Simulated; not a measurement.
**H-capped AlAs nanowire along [111] (40 atoms): a short ab initio trajectory**

Wanted: a short trajectory of H-capped AlAs nanowire along [111] (40 atoms) with its pair distributions.

Program: an electronic-structure code. Level of theory: Kohn-Sham DFT, PBE, PAW (set soft_2), plane waves. Results are calculated unless marked as measured.

This is a report of a sequence of runs, with most program output left out.

## (1) Set-up

The cell holds 40 atoms: 9 Al, 9 As and 22 H. Its edges and angles: a = 19.586 Å, b = 16.545 Å, c = 9.805 Å, α = 90.0°, β = 90.0°, γ = 90.0°. It derives from AlAs (zinc-blende). Diamond section of size parameter 4.53 Å cut from zinc-blende AlAs (a = 5.661 Å) along [111], 1 period, broken bonds capped with H, 9 Å of vacuum. Regions: wire, 18 atoms (9 Al and 9 As); hydrogen, 22 atoms (22 H). Vacuum lies along a and b. The structure repeats along c.

What the set-up can't give: Caps of real hydrogen don't mimic the fractional bonds of a polar compound, so surface states and strained caps may belong to the model.

## (2) Dynamics started at 600 K

A Nosé–Hoover thermostat steers the temperature while disturbing the dynamics little. The time step is 0.5 fs, short enough for the stretching of bonds to hydrogen.

input.yaml reads:

```yaml
crystal:
  lattice:
    - [19.58599, 0.0, 0.0]
    - [0.0, 16.5449, 0.0]
    - [0.0, 0.0, 9.80514]
  atoms:
    - { symbol: Al, position: [0.39817, 0.43015, 0.32976] }
    - { symbol: As, position: [0.39761, 0.42983, 0.58202] }
    - { symbol: Al, position: [0.2948, 0.50107, 0.99781] }
    - { symbol: As, position: [0.29508, 0.50346, 0.24879] }
    - { symbol: Al, position: [0.3989, 0.57254, 0.66586] }
    - { symbol: As, position: [0.39702, 0.57162, 0.91272] }
    - { symbol: Al, position: [0.60275, 0.43341, 0.33744] }
    - { symbol: As, position: [0.60176, 0.43112, 0.58181] }
[... 28 atom lines left out ...]
    - { symbol: H, position: [0.70509, 0.41186, 0.94604] }
    - { symbol: H, position: [0.76915, 0.5476, 0.94527] }
    - { symbol: H, position: [0.76886, 0.45756, 0.30248] }
    - { symbol: H, position: [0.70473, 0.58852, 0.30003] }
kpoints:
  mp_grid: { grid: [1, 1, 1] }
hamiltonian:
  xc: pbe
scf:
  occupations: { method: fermi_dirac, width: 0.025 }
output:
  forces: true
md:
  timestep: 0.5
  n_steps: 90
  ensemble: nvt_nose_hoover
  temperature: 600
  initial_velocities: maxwell_boltzmann
  seed: 2549
```

On the command line:

```console
dft run input.yaml --threads 8 --pin off --max-ram 15872MiB --backend cpu --events-out ev --progress --plain --runs-dir out
```

Wall time 2.1 min (8 threads of AMD EPYC 9R45, shared host); peak memory 2.3 GiB.

The program notes that it switched symmetry off.

Rows from the run:

```
time (fs)  T (K)  potential (meV/atom)  conserved (meV/atom)
      0.0    600                   0.0                  0.00
      3.0    498                  13.0                  0.09
      6.0    456                  18.2                  0.08
      9.0    460                  17.7                  0.04
     12.0    377                  28.3                  0.07
     15.0    349                  31.9                  0.09
     18.0    406                  24.8                  0.03
     21.0    375                  29.0                  0.10
     24.0    429                  22.3                  0.05
     27.0    459                  18.8                  0.08
     30.0    523                  10.9                  0.03
     33.0    505                  13.6                  0.08
     36.0    535                  10.2                  0.04
     39.0    556                   8.0                  0.04
     42.0    473                  18.8                  0.08
     45.0    451                  22.0                  0.09
```

Mean square displacement from the first frame to the last: Al 0.064 Å², As 0.017 Å², H 0.24 Å².

Positions (Å) and forces (eV/Å) at 45.0 fs:

```xyz
40
Lattice="19.586 0.000 0.000 0.000 16.545 0.000 0.000 0.000 9.805" Properties=species:S:1:pos:R:3:forces:R:3 pbc="T T T"
Al    7.708    6.902    3.160   -0.138    0.452   -0.430
As    7.867    7.111    5.674    0.997   -0.972   -0.290
Al    5.548    8.351    9.768   -0.137   -1.429    0.253
As    5.715    8.426    2.525    0.445   -1.361   -1.077
Al    7.744    9.428    6.595   -0.225    0.572    0.236
As    7.728    9.421    9.107   -0.425    0.427   -0.295
Al   11.766    7.013    3.150    0.538   -1.138   -0.566
As   11.933    7.265    5.647   -1.131   -0.400    0.043
Al    9.939    5.593    6.394    0.554    1.359    0.155
As    9.878    6.017    8.965    0.985    0.213   -0.450
Al    9.773    8.359    9.934   -0.160   -0.337   -0.438
As    9.728    8.264    2.465    0.065   -0.187    1.270
Al    9.819   10.752    3.180    0.894    0.267    0.067
As    9.757   10.619    5.773   -0.441    0.102   -0.603
Al   11.852    9.613    6.512    1.007    0.496   -0.164
As   11.702    9.444    8.987    0.518    0.354    0.221
Al   13.941    8.431    9.625    0.620   -0.526   -0.006
As   13.847    8.214    2.380    0.409   -0.603    1.039
H     7.350    5.543    2.276    0.273    0.508    0.644
H     6.696    6.207    5.975   -0.229    0.053    0.367
H     5.890    6.700    9.627    0.190    0.773    0.067
H     4.067    8.458    9.132    0.277    0.632    0.056
H     5.543    9.735    3.145   -0.195    0.863    0.656
H     4.499    7.647    2.988   -0.075    0.217    0.143
H     6.449   10.220    6.106   -0.081   -0.134   -0.090
H     7.843   10.931    9.486   -0.047   -0.691   -0.200
H    12.018    5.316    2.415   -0.351    1.708    0.822
H    13.296    6.857    6.160    0.012   -0.266   -0.036
H    10.127    4.139    5.813   -0.127   -0.117    0.025
H    10.284    5.022   10.042    0.393    0.048   -0.176
H     8.521    5.544    9.022   -1.834   -0.306    0.188
H    11.291   11.511    3.036   -0.418   -0.514   -0.057
H     8.729   11.368    2.198   -0.363    0.060    0.197
H     9.652   12.038    6.383    0.049   -0.487   -0.186
H    13.286   10.442    6.222   -0.782   -0.454    0.049
H    11.397   10.860    9.504    0.289   -0.206   -0.137
H    13.736    6.905    9.067   -0.171    0.330    0.208
H    15.420    9.005    9.338   -0.390    0.303   -0.118
H    14.767    7.218    3.210   -0.360    0.409   -0.974
H    14.318    9.348    3.309   -0.432   -0.021   -0.413
```

Table of mean square displacement by time lag:

```
time lag (fs)  Al (Å²)  As (Å²)   H (Å²)
         0.50   1.5e-5   7.6e-6   2.8e-4
         1.00   6.0e-5   3.0e-5  0.00110
         2.00   2.4e-4   1.2e-4  0.00435
         3.00   5.3e-4   2.6e-4  0.00955
         4.00   9.4e-4   4.6e-4   0.0165
         5.00  0.00144   7.0e-4   0.0248
         6.00  0.00205   9.8e-4   0.0342
         6.50  0.00238  0.00113   0.0392
         7.50  0.00312  0.00146   0.0495
         8.50  0.00393  0.00180   0.0601
         9.50  0.00482  0.00217   0.0707
        10.50  0.00577  0.00254   0.0812
        11.50  0.00680  0.00293   0.0914
        12.00  0.00734  0.00313   0.0964
        13.00  0.00846  0.00353    0.106
        14.00  0.00965  0.00394    0.116
        15.00   0.0109  0.00436    0.126
        16.00   0.0122  0.00479    0.137
        17.00   0.0136  0.00523    0.147
        17.50   0.0143  0.00545    0.152
        18.50   0.0158  0.00590    0.163
        19.50   0.0173  0.00635    0.174
        20.50   0.0189  0.00680    0.185
        21.50   0.0205  0.00725    0.195
        22.50   0.0222  0.00770    0.205
```

The drift taken off is the plain mean over atoms, not the centre of mass, so with hydrogen in the cell the heavy atoms' values at short lags are too large.

Over the second half of 45 fs the temperature averages 492 K with swings of 45 K r.m.s. The conserved energy stays within 0.11 meV/atom, peak to peak. From first frame to last H has the largest mean square displacement, 0.24 Å² at the end; the farthest move is 0.96 Å. The mean temperature of 492 K lies well off the 600 K of the input, so the thermostat hasn't yet brought the run to equilibrium. The run spans 0.04 ps, too short for its means to be equilibrium values.

## (3) Structure statistics late in the run

The g(r) is a mean over the second half; what follows it is taken at the last frame.

Mean of 17 frames; normalised to the volume that the atoms fill. Pair distribution functions g(r), in bins of 0.2 Å:

```
r (Å)  total   H-H  H-Al  H-As  Al-Al  Al-As  As-As
 1.40   0.92  0.00  0.53  3.15   0.00   0.00   0.00
 1.60   4.21  0.00  8.73  8.31   0.00   0.00   0.00
 1.80   0.23  0.00  0.93  0.00   0.00   0.00   0.00
 2.00   0.02  0.05  0.00  0.00   0.00   0.00   0.00
 2.20   0.14  0.46  0.00  0.00   0.00   0.00   0.00
 2.40   1.40  0.61  0.00  0.00   0.00  11.96   0.00
 2.60   1.29  0.50  0.00  0.00   0.00  11.29   0.00
 2.80   0.20  0.41  0.10  0.02   0.00   0.42   0.00
 3.00   0.71  0.99  1.15  0.52   0.00   0.00   0.00
 3.20   1.00  0.73  1.69  1.47   0.00   0.00   0.00
 3.40   1.36  0.99  2.34  1.95   0.00   0.00   0.00
 3.60   1.01  1.31  0.90  1.58   0.00   0.00   0.00
 3.80   0.97  1.57  0.55  0.99   0.88   0.00   1.25
 4.00   2.19  1.15  1.14  1.52   8.10   0.00  15.30
 4.20   1.34  0.61  1.23  1.88   6.52   0.00   1.14
 4.40   0.91  0.74  1.42  1.09   1.34   0.00   0.00
 4.60   0.88  0.83  0.89  0.31   0.00   3.32   0.00
 4.80   0.95  0.42  0.58  0.39   0.00   5.79   0.00
 5.00   0.43  0.27  0.51  0.51   0.00   0.97   0.00
 5.20   0.51  0.17  0.50  1.33   0.00   0.08   0.00
 5.40   0.60  0.22  0.96  1.18   0.00   0.00   0.00
 5.60   0.45  0.53  0.64  0.21   0.02   0.00   1.50
 5.80   0.47  0.57  0.56  0.10   1.71   0.00   1.04
 6.00   0.52  0.67  0.54  0.37   0.58   0.62   0.00
 6.20   0.88  0.50  0.82  0.89   0.09   2.94   0.00
 6.40   0.59  0.44  0.66  0.94   0.00   0.57   0.00
 6.60   0.57  0.54  0.84  0.80   0.00   0.00   0.00
 6.80   0.68  0.59  0.78  0.76   1.18   0.00   1.11
```

Bonds by pair of elements; cutoffs follow the first minimum of g(r), held within bounds set by covalent radii, and pairs that aren't listed don't count as bonded:

```
pair A-B  cutoff (Å)  bonds  mean length (Å)  spread (Å)  shortest (Å)  B about A  A about B
    H-Al        1.98     11             1.65       0.077          1.58        0.5       1.22
    H-As        1.88     11             1.52       0.042          1.44        0.5       1.22
   Al-As        3.08     25             2.53       0.077          2.34       2.78       2.78
```

How many atoms have how many bonded neighbours:

```
element  mean   1  4
     Al     4   0  9
     As     4   0  9
      H     1  22  0
```

Bond angles, per cent of each kind in bins of 5°:

```
angle (°)  As-Al-H  Al-As-H  As-Al-As  Al-As-Al
    90–95      0.0      7.4       0.0       0.0
   95–100      7.4     11.1       8.3       4.2
  100–105     29.6     22.2      37.5       8.3
  105–110      7.4     11.1      37.5      33.3
  110–115     11.1     22.2      12.5      16.7
  115–120     22.2     11.1       4.2      33.3
  120–125      7.4     11.1       0.0       4.2
  125–130     11.1      3.7       0.0       0.0
  130–135      3.7      0.0       0.0       0.0
```

Bond angles (no mean is given where the spread exceeds 20°):

```
   angle  count  mean (°)  spread (°)
 As-Al-H     27       112        10.2
 Al-As-H     27       109         9.3
As-Al-As     24       106         4.3
Al-As-Al     24       111         5.8
  H-As-H      3      94.1         6.8
```

For some of the pairs, g(r) has its first main peak near 1.58 Å (H-Al), 1.52 Å (H-As), 4.11 Å (Al-Al), 2.51 Å (Al-As) and 4.00 Å (As-As). By these cutoffs all Al atoms have 4, all As atoms have 4 and all H atoms have 1 bonded neighbour. The As-Al-H angle averages 112° with a spread of 10°.

## (4) Single point at the last frame

The last frame is solved again with fuller output, to read the electronic structure of a thermally displaced geometry.

input.yaml reads:

```yaml
crystal:
  lattice:
    - [19.58599, 0.0, 0.0]
    - [0.0, 16.5449, 0.0]
    - [0.0, 0.0, 9.80514]
  atoms:
    - { symbol: Al, position: [0.39356, 0.41716, 0.32228] }
    - { symbol: As, position: [0.40164, 0.42979, 0.57871] }
    - { symbol: Al, position: [0.28328, 0.50475, 0.99616] }
    - { symbol: As, position: [0.29181, 0.5093, 0.25756] }
    [... 30 atom lines left out ...]
    - { symbol: H, position: [0.67833, 0.63114, 0.63456] }
    - { symbol: H, position: [0.58191, 0.65639, 0.9693] }
    - { symbol: H, position: [0.70132, 0.41737, 0.92473] }
    - { symbol: H, position: [0.78729, 0.54429, 0.95237] }
    - { symbol: H, position: [0.75397, 0.43628, 0.32742] }
    - { symbol: H, position: [0.73102, 0.56503, 0.3375] }
kpoints:
  mp_grid: { grid: [1, 1, 2] }
hamiltonian:
  xc: pbe
scf:
  occupations: { method: fermi_dirac, width: 0.025 }
output:
  forces: true
  populations: true
  dos:
    method: { smearing: { sigma: 0.08 } }
    de: 0.1
    projected:
      site_lists:
        Al: [Al]
        As: [As]
        H: [H]
        wire: [0, 1, 2, 3, 4, 5, 6, 7, 8, 9, 10, 11, 12, 13, 14, 15, 16, 17]
        hydrogen: [18, 19, 20, 21, 22, 23, 24, 25, 26, 27, 28, 29, 30, 31, 32, 33, 34, 35, 36, 37, 38, 39]
  eigenvalues: true
  write_density: true
  write_potential: true
  volumetric_format: npy
```

Elapsed: 8.6 s, on 8 threads; peak memory 4.7 GiB; 54 s of CPU time.

The program notes that the exchange-correlation potential is rough where the density is thin.

Numbers from this run:

* free energy: -48890.2201 eV
* free energy per atom: -1222.2555 eV/atom
* SCF cycles: 8
* r.m.s. force component: 0.5609 eV/Å
* longest force: 1.925 eV/Å
* Fermi energy: -2.783 eV
* gap (highest filled to lowest empty level): 3.033 eV
* spilling of the projection: 0.006526

Length of the force by element:

```
element  coordination  atoms  mean length of the force (eV/Å)  spread  least  most
     Al           all      9                            0.995   0.340  0.580  1.46
     As           all      9                             1.13   0.369  0.622  1.81
      H           all     22                            0.690   0.463  0.177  1.93
```

Löwdin charges by element (they lack the spilled electrons, 0.030 e an atom on average):

```
element  coordination  atoms  mean charge (e)  spread   least    most
     Al           all      9            0.416  0.0322   0.345   0.473
     As           all      9           -0.140   0.136  -0.406  0.0335
      H           all     22          -0.0583   0.119  -0.206  0.0761
```

By region:

```
  region  atoms  mean length of the force (eV/Å)
    wire     18                             1.06
hydrogen     22                             0.69
```

Density of states as counts of states in windows of 1 eV (from the Fermi level), total and the larger projections:

```
from (eV)  to (eV)  total  wire  As p  Al p  H s  hydrogen  Al s
      -10       -7    0.0   0.0   0.0   0.0  0.0       0.0   0.0
       -7       -6   10.6   8.0   4.4   0.3  2.5       2.5   3.2
       -6       -5   12.3   8.4   5.1   0.5  3.8       3.8   2.6
       -5       -4   12.6   8.3   5.6   1.5  4.1       4.1   0.7
       -4       -3   12.4   9.3   5.3   3.2  2.9       2.9   0.5
       -3       -2   21.9  15.5   9.1   6.1  6.1       6.1   0.1
       -2       -1    6.1   4.7   3.3   1.3  1.4       1.4   0.0
       -1        1    0.0   0.0   0.0   0.0  0.0       0.0   0.0
        1        2    5.9   4.3   0.7   2.2  1.2       1.2   0.7
        2        3   20.9  14.5   3.2   7.0  3.7       3.7   2.4
        3        4   23.3  13.5   4.5   6.6  4.2       4.2   1.7
```

The curve was stored every 0.100 eV, coarse against its broadening of 0.08 eV, so these counts are rough.

Between -26 and -10 eV lie 18 more states.

The stored curve holds about 94 of the 184 electrons; the rest, give or take the few that broadening carries across the Fermi level, lie in deeper levels below its range.

The levels nearest the highest filled one (over half full), pooled over k-points and spins:

```
level less the highest filled one (eV)  occupation
                                -0.466           2
                                -0.411           2
                                -0.229           2
                                -0.194           2
                                -0.179           2
                                     0           2
                                  3.03           0
                                  3.06           0
                                  3.17           0
                                  3.30           0
                                  3.41           0
                                  3.52           0
```

(Continued in part 2 of 2.)

[Logs are printed without paths, hosts, clocks, repeated set-up lines and the standing remarks that a program may print on its own settings, such as how far it seeks lower states.]

[Hosts, paths, dates, database ids (printed as entryN), source tags and the programs' standing remarks are cut or masked in the printed files.]
